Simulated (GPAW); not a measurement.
# Se K-edge XANES of InSe (R3m)

What does one-electron theory with a core hole give for the Se K edge of InSe (R3m)?

Calculated with GPAW 26.7.0; X-ray absorption from dipole matrix elements to empty bands, plane-wave PAW LDA.

The database entry behind the starting cell differs from later determinations by our own check (c about 1.5 % long), so it need not match the best structure at ambient conditions.

**1. The structure**

It takes space group R3m (No. 160, trigonal). Conventional cell: a = 4.000 Å, b = 4.000 Å, c = 25.320 Å, α = 90.00°, β = 90.00°, γ = 120.00°. Nearest to In lie 3 Se at 2.63 Å and 1 In at 2.82 Å. Nearest to In lie 3 Se at 2.64 Å and 1 In at 2.82 Å. Nearest to Se lie 3 In at 2.63 Å. Nearest to Se lie 3 In at 2.64 Å. Farther neighbours and most contacts between anions are not listed.

As a file:

```cif
data_structure
_symmetry_space_group_name_H-M 'R3m:H'
_symmetry_Int_Tables_number 160
_cell_length_a 4.0000
_cell_length_b 4.0000
_cell_length_c 25.3200
_cell_angle_alpha 90.000
_cell_angle_beta 90.000
_cell_angle_gamma 120.000
_cell_volume 350.84
loop_
_atom_site_label
_atom_site_type_symbol
_atom_site_symmetry_multiplicity
_atom_site_Wyckoff_symbol
_atom_site_fract_x
_atom_site_fract_y
_atom_site_fract_z
_atom_site_occupancy
In1 In 3 a 0.00000 0.00000 0.11140 1
In2 In 3 a 0.00000 0.00000 0.00000 1
Se1 Se 3 a 0.66667 0.33333 0.16143 1
Se2 Se 3 a 0.33333 0.66667 0.28317 1
```

**2. The field without a hole**

The ground state comes first: it tells whether the system has a gap, which decides how the excited electron is treated.

Input file scf.py:

```python
import numpy as np
from ase import Atoms
from ase.parallel import parprint, paropen
from gpaw import GPAW, PW, FermiDirac, Mixer, MixerDif, setup_paths
from gpaw.test import gen
setup_paths.insert(0, '.')
gen('Se', name='nch1s', xcname='LDA', corehole=(1, 0, 0), write_xml=True)
from gpaw.mpi import world
world.barrier()

atoms = Atoms('In2Se2',
    cell=[[2, 1.15470054, 8.44],
     [-2, 1.15470054, 8.44],
     [0, -2.30940108, 8.44]],
    scaled_positions=[[0.8886, 0.8886, 0.8886],
     [0, 0, 0],
     [0.1719, 0.1719, 0.1719],
     [0.3835, 0.3835, 0.3835]],
    pbc=True)
atoms.calc = calc = GPAW(legacy_gpaw=True, mode=PW(430, force_complex_dtype=True), xc='LDA', setups={2: 'nch1s'},
    kpts={'size': (7, 7, 7), 'gamma': True}, occupations=FermiDirac(0.05),
    charge=0, mixer=Mixer(0.1, 5, 50), maxiter=150,
    convergence={'density': 0.0001, 'eigenstates': 1e-6}, txt='scf.txt')
energy = atoms.get_potential_energy() + calc.get_reference_energy()
ef = calc.get_fermi_level()
out = dict(energy=energy, fermi=ef, forces=atoms.get_forces().tolist())
parprint(f'all-electron energy {energy:.4f} eV, Fermi level {ef:.4f} eV')
ev = np.array([[calc.get_eigenvalues(k, s) for k in range(len(calc.get_ibz_k_points()))] for s in range(calc.get_number_of_spins())])
out['homo'], out['lumo'], out['counts'] = ev[ev < ef].max(), ev[ev > ef].min(), sorted(set((ev < ef).sum((0, 2)).tolist()))
out['filled'] = (ev[:, 0] < ef).sum(1).tolist()
import json
with paropen('out.json', 'w') as f:
    json.dump(out, f)
```

Run with:

```
> OMP_NUM_THREADS=1 mpirun -n 4 gpaw python scf.py
```

Numbers of over 12 decimals in the logs are rounded to 6 here.

The log of the run:

```text
Input parameters:
  convergence: {density: 0.0001,
                eigenstates: 1e-06}
  kpts: {gamma: True,
         size: (7, 7, 7)}
  maxiter: 150
  mixer: {backend: pulay,
          beta: 0.1,
          method: separate,
          nmaxold: 5,
          weight: 50}
  mode: {ecut: 430.0,
         force_complex_dtype: True,
         name: pw}
  occupations: {fixmagmom: False,
                name: fermi-dirac,
                width: 0.05}
  setups: {2: nch1s}

Initialize ...

[... PAW data sets ...]

Reference energy: -451702.928118  # eV

Spin-paired calculation

[... convergence settings ...]
Symmetries present (total): 2
  [... symmetry matrices ...]

343 k-points: 7 x 7 x 7 Monkhorst-Pack grid
100 k-points in the irreducible part of the Brillouin zone
       k-points in crystal coordinates                weights
   0:     0.00000000    0.00000000    0.00000000          1/343
   1:     0.00000000    0.00000000    0.14285714          2/343
   2:     0.00000000    0.00000000    0.28571429          2/343
   3:     0.00000000    0.00000000    0.42857143          2/343
   4:     0.14285714   -0.14285714    0.00000000          2/343
   5:     0.14285714   -0.14285714    0.14285714          4/343
   6:     0.14285714   -0.14285714    0.28571429          4/343
   7:     0.14285714   -0.14285714    0.42857143          4/343
   8:     0.14285714    0.00000000   -0.42857143          4/343
   9:     0.14285714    0.00000000   -0.28571429          4/343
          ...
  99:     0.42857143    0.42857143    0.42857143          2/343

Wave functions: Plane wave expansion
  Cutoff energy: 430.000 eV
  Number of coefficients (min, max): 2345, 2386
  Pulay-stress correction: 0.000000 eV/Ang^3 (de/decut=0.000000)
  Using FFTW library
  Wavefunction extrapolation:
    Improved wavefunction reuse through dual PAW basis

Occupation numbers: Fermi-Dirac:
  width: 0.0500  # eV

Eigensolver
   Davidson(niter=2)

Densities:
  Coarse grid: 42*42*42 grid
  Fine grid: 84*84*84 grid
  Total Charge: 0.000000

Density mixing:
  Method: separate
  Backend: pulay
  Linear mixing parameter: 0.1
  old densities: 5
  Width of damping distribution: 1.1
  Damping of long wavelength oscillations: 50

[... Hamiltonian set-up ...]
Number of atoms: 4
Number of atomic orbitals: 26
Number of bands in calculation: 26
Number of valence electrons: 38
Bands to converge: occupied

... initialized

Initializing position-dependent things.

Density initialized from atomic densities
Creating initial wave functions:
  26 bands from LCAO basis set

       In

       Se

       Se

       In

Atomic positions and initial magnetic moments

Positions:
   0 In     0.000000    0.000000   22.499352    ( 0.0000,  0.0000,  0.0000)
   1 In     0.000000    0.000000    0.000000    ( 0.0000,  0.0000,  0.0000)
   2 Se     0.000000   -0.000000    4.352508    ( 0.0000,  0.0000,  0.0000)
   3 Se     0.000000   -0.000000    9.710220    ( 0.0000,  0.0000,  0.0000)

Unit cell:
           periodic     x           y           z      points  spacing
  1. axis:    yes    2.000000    1.154701    8.440000    42     0.0817
  2. axis:    yes   -2.000000    1.154701    8.440000    42     0.0817
  3. axis:    yes    0.000000   -2.309401    8.440000    42     0.0817

  Lengths:   8.750253   8.750253   8.750253
  Angles:   26.425182  26.425182  26.425182

Effective grid spacing dv^(1/3) = 0.1164

iter:   1   -17.332405
iter:   2   -17.170412   -1.91  -1.25
iter:   3   -16.999670   -2.22  -1.33
iter:   4   -16.947850   -2.30  -1.54
iter:   5   -16.949909   -2.72  -1.89
iter:   6   -16.938579c  -3.19  -2.18
iter:   7   -16.938420c  -4.51  -2.91
iter:   8   -16.938268c  -4.65  -3.07
iter:   9   -16.938243c  -5.10  -3.37
iter:  10   -16.938242c  -6.14c -3.61
iter:  11   -16.938240c  -5.82  -3.64
iter:  12   -16.938238c  -6.41c -3.78
iter:  13   -16.938237c  -7.55c -3.91
iter:  14   -16.938237c  -6.95c -4.18c

Converged after 14 iterations.

Dipole moment: (-0.000000, -0.000000, 6.231168) |e|*Ang

Energy contributions relative to reference atoms: (reference = -451702.928118)

Kinetic:        +39.053351
Potential:      -37.240387
External:        +0.000000
XC:             -19.105031
Entropy (-ST):   -0.000045
Local:           +0.353853
SIC:             +0.000000
--------------------------
Free energy:    -16.938260
Extrapolated:   -16.938237

Showing only first 2 kpts
 Kpt  Band  Eigenvalues  Occupancy
  0    17      3.17176    2.00000
  0    18      3.17176    2.00000
  0    19      5.93051    0.00000
  0    20      6.28808    0.00000

  1    17      2.95604    2.00000
  1    18      3.27382    2.00000
  1    19      6.33487    0.00000
  1    20      7.04513    0.00000

Fermi level: 4.54561

Gap: 0.587 eV
Transition (v -> c):
  (s=0, k=57, n=18, [0.43, -0.43, 0.43]) -> (s=0, k=99, n=19, [0.43, 0.43, 0.43])
Direct/indirect transitions are different
Direct gap: 0.640 eV
Transition at: (s=0, k=99, n=18, [0.43, 0.43, 0.43])

Forces in eV/Ang:
  0 In    0.00000    0.00000    0.26081
  1 In    0.00000    0.00000   -0.24351
  2 Se    0.00000   -0.00000    0.07889
  3 Se    0.00000   -0.00000   -0.09725
Scalar-relativistic atomic LDA calculation for Se (Selenium, Z=34)
Core hole in 1s state (1s occupation: 2.0)
600 radial gridpoints.
|------------------------------------------------|
|------------------------------------------------|
[... the atom generator's iteration count ...]

Energy contributions:
-------------------------
Kinetic:    +2473.673807
XC:           -84.568572
Potential:  -4815.191637
-------------------------
Total:      -2426.086403

state      eigenvalue         ekin         rmax
-----------------------------------------------
1s^2.0 :  -458.454063   585.610500        0.029
2s^2.0 :   -58.944272   113.958427        0.165
2p^6.0 :   -51.926385   111.024402        0.132
3s^2.0 :    -7.811225    26.858720        0.503
3p^6.0 :    -5.612216    24.321149        0.500
3d^10.0:    -1.962010    19.216000        0.451
4s^2.0 :    -0.642093     3.714776        1.502
4p^4.0 :    -0.244602     2.288913        1.798
-----------------------------------------------
(units: Bohr and Hartree)

Generating PAW setup
Kinetic energy of the core from tauc = 2487.595922
Cutoffs:
rc(s)=1.600
rc(p)=1.900
rc(d)=1.600
rc(vbar)=1.440
rc(comp)=1.600
rc(nct)=1.900

Kinetic energy of the core states: 2457.088603
Charge: 0.0
Core electrons: 28.0
Valence electrons: 6.0
Pseudo-core charge: 1.089569
Shape function alpha=3.906
Pseudo-electron charge 7.390631
state    eigenvalue         norm
--------------------------------
4s(2) :    -0.642093     1.095786
*s    :     0.357907
4p(4) :    -0.244602     1.027373
*p    :     0.755398
*d    :     0.000000
--------------------------------

Diagonalizing with gridspacing h=0.050

state   all-electron     PAW
-------------------------------
4s:      -0.642093    -0.642657
4p:      -0.244602    -0.244988
*d:                    0.040490
*f:                    0.073581
-------------------------------
all-electron energy -451719.8664 eV, Fermi level 4.5456 eV
```

The job ended after 1.8 min (4 MPI ranks of Arm Neoverse V1, shared host; peak memory 0.29 GiB).

The mesh shows a gap of 0.59 eV, so the hole is first treated in a charged cell, without the excited electron.

**3. Spectrum without a core hole, Se atom 3**

This cheap baseline ignores the attraction of the hole: it shows the absorber's empty states as they are in the ground state. The data set with a hole of occupation 0 only carries the core orbital.

The absorber has 3 In at 2.63 Å (pyramidal, site symmetry 3m).

Input file xas.py:

```python
import numpy as np
from ase import Atoms
from ase.parallel import parprint, paropen
from gpaw import GPAW, PW, FermiDirac, Mixer, MixerDif, setup_paths
from gpaw.test import gen
setup_paths.insert(0, '.')
gen('Se', name='nch1s', xcname='LDA', corehole=(1, 0, 0), write_xml=True)
from gpaw.mpi import world
world.barrier()

atoms = Atoms('In2Se2',
    cell=[[2, 1.15470054, 8.44],
     [-2, 1.15470054, 8.44],
     [0, -2.30940108, 8.44]],
    scaled_positions=[[0.8886, 0.8886, 0.8886],
     [0, 0, 0],
     [0.1719, 0.1719, 0.1719],
     [0.3835, 0.3835, 0.3835]],
    pbc=True)
atoms.calc = calc = GPAW(legacy_gpaw=True, mode=PW(430, force_complex_dtype=True), xc='LDA', setups={2: 'nch1s'},
    kpts={'size': (7, 7, 7), 'gamma': True}, occupations=FermiDirac(0.02),
    charge=0, mixer=Mixer(0.1, 5, 50), maxiter=150,
    convergence={'density': 0.0001, 'eigenstates': 1e-6}, txt='scf.txt')
energy = atoms.get_potential_energy() + calc.get_reference_energy()
ef = calc.get_fermi_level()
out = dict(energy=energy, fermi=ef, forces=atoms.get_forces().tolist())
parprint(f'all-electron energy {energy:.4f} eV, Fermi level {ef:.4f} eV')
ev = np.array([[calc.get_eigenvalues(k, s) for k in range(len(calc.get_ibz_k_points()))] for s in range(calc.get_number_of_spins())])
out['homo'], out['lumo'], out['counts'] = ev[ev < ef].max(), ev[ev > ef].min(), sorted(set((ev < ef).sum((0, 2)).tolist()))
out['filled'] = (ev[:, 0] < ef).sum(1).tolist()

from ase.units import Ha
from gpaw.xas import dipole_matrix_elements
nb = int(calc.get_number_of_electrons() / 2) + 73
top, nb = nb, nb + 8 + nb // 12
nscf = calc.fixed_density(kpts={'size': (5, 5, 5), 'gamma': True}, nbands=nb,
    convergence={'bands': top, 'eigenstates': 1e-5}, maxiter=60, txt='nscf.txt')
cell = atoms.cell.array
ops = [cell.T @ U.T @ np.linalg.inv(cell.T) for U in nscf.wfs.kd.symmetry.op_scc]
filled = [19]  # bands filled in the ground state, by spin
E = np.arange(-25, 34, 0.1)
fwhm = np.interp(E, [4, 25], [2.33, 3.5])
Y, X, zero, highest = 0, 0, 1e9, 1e9
for spin in range(nscf.get_number_of_spins()):
    wfs = nscf.wfs
    A = dipole_matrix_elements(wfs.setups[2])
    eps = np.zeros((wfs.kd.nibzkpts, nb))
    d = np.zeros((3, A.shape[1], wfs.kd.nibzkpts, nb), complex)
    for kpt in wfs.kpt_u:
        if kpt.s == spin and 2 in kpt.P_ani:
            eps[kpt.k] = kpt.eps_n * Ha
            d[:, :, kpt.k] = (kpt.weight * wfs.nspins / 2) ** 0.5 * np.inner(A, kpt.P_ani[2])
    world.sum(eps)
    world.sum(d)
    T = np.einsum('amkn,bmkn->abkn', d, d.conj()).real
    T = sum(np.einsum('ai,ijkn,bj->abkn', R, T, R) for R in ops) / len(ops)
    empty = np.ones_like(eps, bool) & (np.arange(nb) >= filled[spin])
    zero, highest = min(zero, eps[empty].min()), min(highest, eps[:, top - 1].min())
    lines = [(eps, T, empty)] if spin == 0 else lines + [(eps, T, empty)]
for eps, T, empty in lines:
    f = np.einsum('aakn->akn', T).reshape(3, -1)
    x = eps.ravel() - zero
    w = np.interp(x, E, fwhm) / 2.35482
    g = np.exp(-0.5 * ((E[:, None] - x) / w) ** 2) / (w * (2 * np.pi) ** 0.5)
    Y = Y + (f * empty.ravel()) @ g.T
    X = X + (f * ~empty.ravel()) @ g.T
out.update(E=E.round(2).tolist(), xas=Y.tolist(), xes=X.tolist(), zero=zero, valid=highest - zero, nk=len(eps), nb=nb)
for i in range(0, len(E), 10):
    parprint(f'{E[i]:7.2f}', *(f'{v:10.3e}' for v in Y[:, i]))
import json
with paropen('out.json', 'w') as f:
    json.dump(out, f)
```

Run with:

```
> OMP_NUM_THREADS=1 mpirun -n 4 gpaw python xas.py
```

The log of the run:

```text
Input parameters:
  convergence: {density: 0.0001,
                eigenstates: 1e-06}
  kpts: {gamma: True,
         size: (7, 7, 7)}
  maxiter: 150
  mixer: {backend: pulay,
          beta: 0.1,
          method: separate,
          nmaxold: 5,
          weight: 50}
  mode: {ecut: 430.0,
         force_complex_dtype: True,
         name: pw}
  occupations: {fixmagmom: False,
                name: fermi-dirac,
[...]
*p    :     0.755398
*d    :     0.000000
--------------------------------

Diagonalizing with gridspacing h=0.050

state   all-electron     PAW
-------------------------------
4s:      -0.642093    -0.642657
4p:      -0.244602    -0.244988
*d:                    0.040490
*f:                    0.073581
-------------------------------
all-electron energy -451719.8664 eV, Fermi level 4.5232 eV
[...]
32.00  9.358e-08  9.358e-08  9.838e-08
  33.00  1.076e-07  1.076e-07  1.012e-07
[key lines of the parts left out:]
Converged after 14 iterations.
Dipole moment: (-0.000000, -0.000000, 6.231219) |e|*Ang
Free energy:    -16.938253
Fermi level: 4.52317
```

The job ended after 3.8 min (4 MPI ranks; peak memory 0.42 GiB).

The Se K spectrum, Se atom 3, no core hole (energy from the lowest empty level; intensity scaled to a mean of 1 over the first 20 eV; polarised curves are means over the symmetry-equivalent atoms):

```tsv
E (eV)	isotropic	ε ⊥ c	ε ∥ c
-2.0	0.01	0.00	0.01
-1.4	0.04	0.02	0.06
-0.8	0.13	0.10	0.20
-0.2	0.37	0.30	0.51
0.4	0.77	0.66	0.98
1.0	1.20	1.08	1.43
1.6	1.44	1.35	1.61
2.2	1.45	1.43	1.49
2.8	1.42	1.49	1.26
3.4	1.41	1.61	1.02
4.0	1.34	1.61	0.80
4.6	1.15	1.41	0.63
5.2	0.97	1.16	0.58
5.8	0.92	1.05	0.66
6.4	1.01	1.08	0.85
7.0	1.17	1.21	1.09
7.6	1.32	1.34	1.29
8.2	1.40	1.41	1.40
8.8	1.36	1.36	1.37
9.4	1.20	1.18	1.24
10.0	0.98	0.94	1.05
10.6	0.77	0.71	0.89
11.2	0.63	0.56	0.77
11.8	0.59	0.52	0.72
12.4	0.63	0.58	0.71
13.0	0.71	0.71	0.73
13.6	0.81	0.84	0.76
14.2	0.89	0.93	0.79
14.8	0.91	0.95	0.83
15.4	0.89	0.89	0.88
16.0	0.83	0.79	0.91
16.6	0.78	0.69	0.94
17.2	0.75	0.64	0.96
17.8	0.75	0.64	0.97
18.4	0.79	0.70	0.97
19.0	0.86	0.81	0.97
19.6	0.93	0.93	0.95
20.2	0.98	1.01	0.91
20.8	0.99	1.04	0.87
21.4	0.95	1.00	0.84
22.0	0.88	0.91	0.81
22.6	0.81	0.82	0.79
23.2	0.77	0.76	0.78
23.8	0.76	0.75	0.78
24.4	0.80	0.80	0.80
25.0	0.88	0.91	0.82
25.6	0.97	1.03	0.85
26.2	1.06	1.15	0.88
26.8	1.11	1.21	0.91
27.4	1.12	1.20	0.94
28.0	1.08	1.14	0.97
28.6	1.02	1.03	0.99
29.2	0.95	0.92	1.01
29.8	0.89	0.83	1.01
30.4	0.86	0.80	1.00
31.0	0.87	0.81	0.98
31.6	0.90	0.86	0.96
```

Main maxima below 30 eV (height): 2.0 eV (1.46), 8.4 eV (1.40), 14.8 eV (0.91), 20.6 eV (0.99) and 27.2 eV (1.12). A K edge sees empty p states on the absorber.

The same matrix elements for filled bands give the Se K emission of Se atom 3 (ground-state approximation; energy from the lowest empty level, largest value 1):

```tsv
E (eV)	emission
-24.00	0.00
-23.25	0.00
-22.50	0.00
-21.75	0.00
-21.00	0.00
-20.25	0.00
-19.50	0.00
-18.75	0.00
-18.00	0.00
-17.25	0.00
-16.50	0.00
-15.75	0.01
-15.00	0.01
-14.25	0.01
-13.50	0.01
-12.75	0.00
-12.00	0.00
-11.25	0.00
-10.50	0.00
-9.75	0.00
-9.00	0.01
-8.25	0.03
-7.50	0.09
-6.75	0.16
-6.00	0.22
-5.25	0.31
-4.50	0.51
-3.75	0.80
-3.00	0.99
-2.25	0.92
-1.50	0.63
-0.75	0.31
0.00	0.10
0.75	0.02
1.50	0.00
2.25	0.00
3.00	0.00
```

Emission maxima: -2.8 eV (1.00).

**4. Spectrum without a core hole, Se atom 4**

This cheap baseline ignores the attraction of the hole: it shows the absorber's empty states as they are in the ground state. The data set with a hole of occupation 0 only carries the core orbital.

The absorber has 3 In at 2.64 Å (pyramidal, site symmetry 3m).

Edit xas.py of step 3 so:

```diff
@@ -19,3 +19,3 @@
     pbc=True)
-atoms.calc = calc = GPAW(legacy_gpaw=True, mode=PW(430, force_complex_dtype=True), xc='LDA', setups={2: 'nch1s'},
+atoms.calc = calc = GPAW(legacy_gpaw=True, mode=PW(430, force_complex_dtype=True), xc='LDA', setups={3: 'nch1s'},
     kpts={'size': (7, 7, 7), 'gamma': True}, occupations=FermiDirac(0.02),
@@ -45,3 +45,3 @@
     wfs = nscf.wfs
-    A = dipole_matrix_elements(wfs.setups[2])
+    A = dipole_matrix_elements(wfs.setups[3])
     eps = np.zeros((wfs.kd.nibzkpts, nb))
@@ -49,5 +49,5 @@
     for kpt in wfs.kpt_u:
-        if kpt.s == spin and 2 in kpt.P_ani:
+        if kpt.s == spin and 3 in kpt.P_ani:
             eps[kpt.k] = kpt.eps_n * Ha
-            d[:, :, kpt.k] = (kpt.weight * wfs.nspins / 2) ** 0.5 * np.inner(A, kpt.P_ani[2])
+            d[:, :, kpt.k] = (kpt.weight * wfs.nspins / 2) ** 0.5 * np.inner(A, kpt.P_ani[3])
     world.sum(eps)
```

The log of the run:

```text
Input parameters:
  convergence: {density: 0.0001,
                eigenstates: 1e-06}
  kpts: {gamma: True,
         size: (7, 7, 7)}
  maxiter: 150
  mixer: {backend: pulay,
          beta: 0.1,
          method: separate,
          nmaxold: 5,
          weight: 50}
  mode: {ecut: 430.0,
         force_complex_dtype: True,
         name: pw}
  occupations: {fixmagmom: False,
                name: fermi-dirac,
[...]
*p    :     0.755398
*d    :     0.000000
--------------------------------

Diagonalizing with gridspacing h=0.050

state   all-electron     PAW
-------------------------------
4s:      -0.642093    -0.642657
4p:      -0.244602    -0.244988
*d:                    0.040490
*f:                    0.073581
-------------------------------
all-electron energy -451719.8664 eV, Fermi level 4.5232 eV
[...]
32.00  9.196e-08  9.196e-08  1.201e-07
  33.00  1.068e-07  1.068e-07  1.172e-07
[key lines of the parts left out:]
Converged after 14 iterations.
Dipole moment: (-0.000000, -0.000000, 6.231219) |e|*Ang
Free energy:    -16.938253
Fermi level: 4.52317
```

Elapsed: 3.7 min, on 4 MPI ranks; peak memory 0.42 GiB; 15 min of CPU time.

The Se K spectrum, Se atom 4, no core hole (energy from the lowest empty level; intensity scaled to a mean of 1 over the first 20 eV; polarised curves are means over the symmetry-equivalent atoms):

```tsv
E (eV)	isotropic	ε ⊥ c	ε ∥ c
-2.00	0.01	0.00	0.01
-1.25	0.05	0.04	0.08
-0.50	0.23	0.18	0.33
0.25	0.66	0.56	0.86
1.00	1.20	1.08	1.44
1.75	1.46	1.38	1.62
2.50	1.44	1.45	1.40
3.25	1.41	1.56	1.11
4.00	1.34	1.58	0.85
4.75	1.10	1.33	0.66
5.50	0.95	1.11	0.65
6.25	1.03	1.14	0.81
7.00	1.21	1.29	1.03
7.75	1.31	1.37	1.19
8.50	1.29	1.31	1.24
9.25	1.16	1.15	1.19
10.00	0.96	0.90	1.07
10.75	0.75	0.65	0.93
11.50	0.62	0.52	0.82
12.25	0.62	0.55	0.77
13.00	0.73	0.72	0.76
13.75	0.87	0.91	0.79
14.50	0.94	1.00	0.84
15.25	0.94	0.95	0.90
16.00	0.87	0.82	0.97
16.75	0.80	0.70	1.00
17.50	0.75	0.64	0.99
18.25	0.75	0.66	0.94
19.00	0.80	0.76	0.87
19.75	0.86	0.89	0.80
20.50	0.91	0.99	0.76
21.25	0.92	0.99	0.76
22.00	0.88	0.92	0.81
22.75	0.85	0.84	0.86
23.50	0.83	0.80	0.88
24.25	0.85	0.83	0.89
25.00	0.92	0.93	0.88
25.75	1.01	1.08	0.88
26.50	1.09	1.19	0.88
27.25	1.10	1.21	0.88
28.00	1.05	1.13	0.89
28.75	0.96	0.98	0.91
29.50	0.88	0.84	0.95
30.25	0.86	0.77	1.02
31.00	0.89	0.79	1.10
31.75	0.96	0.86	1.16
```

Main maxima below 30 eV (height): 2.0 eV (1.47), 8.0 eV (1.32), 14.8 eV (0.95), 21.0 eV (0.92) and 27.0 eV (1.10). 

The same matrix elements for filled bands give the Se K emission of Se atom 4 (ground-state approximation; energy from the lowest empty level, largest value 1):

```tsv
E (eV)	emission
-24.00	0.00
-23.25	0.00
-22.50	0.00
-21.75	0.00
-21.00	0.00
-20.25	0.00
-19.50	0.00
-18.75	0.00
-18.00	0.00
-17.25	0.00
-16.50	0.00
-15.75	0.01
-15.00	0.01
-14.25	0.01
-13.50	0.01
-12.75	0.00
-12.00	0.00
-11.25	0.00
-10.50	0.00
-9.75	0.00
-9.00	0.01
-8.25	0.03
-7.50	0.09
-6.75	0.16
-6.00	0.22
-5.25	0.30
-4.50	0.51
-3.75	0.79
-3.00	0.99
-2.25	0.92
-1.50	0.63
-0.75	0.31
0.00	0.10
0.75	0.02
1.50	0.00
2.25	0.00
3.00	0.00
```

Emission maxima: -2.8 eV (1.00).

(Part 1 of 3 ends here.)

[Banner, clock and machine lines of the logs are left out without a mark of their own.]

[Logs are printed without paths, hosts, clocks, repeated set-up lines and the standing remarks that a program may print on its own settings, such as how far it seeks lower states.]

[Hosts, paths, dates, database ids (printed as entryN), source tags and the programs' standing remarks are cut or masked in the printed files.]

[Lists of maxima count a maximum above −3 eV only where it reaches 4 % of the highest in the window and stands out from its surroundings by 2 % of it (1.5 % where it reaches 55 %); shoulders and weaker maxima are passed over, and of the rest the first, up to two pre-edge ones and the few strongest are named.]
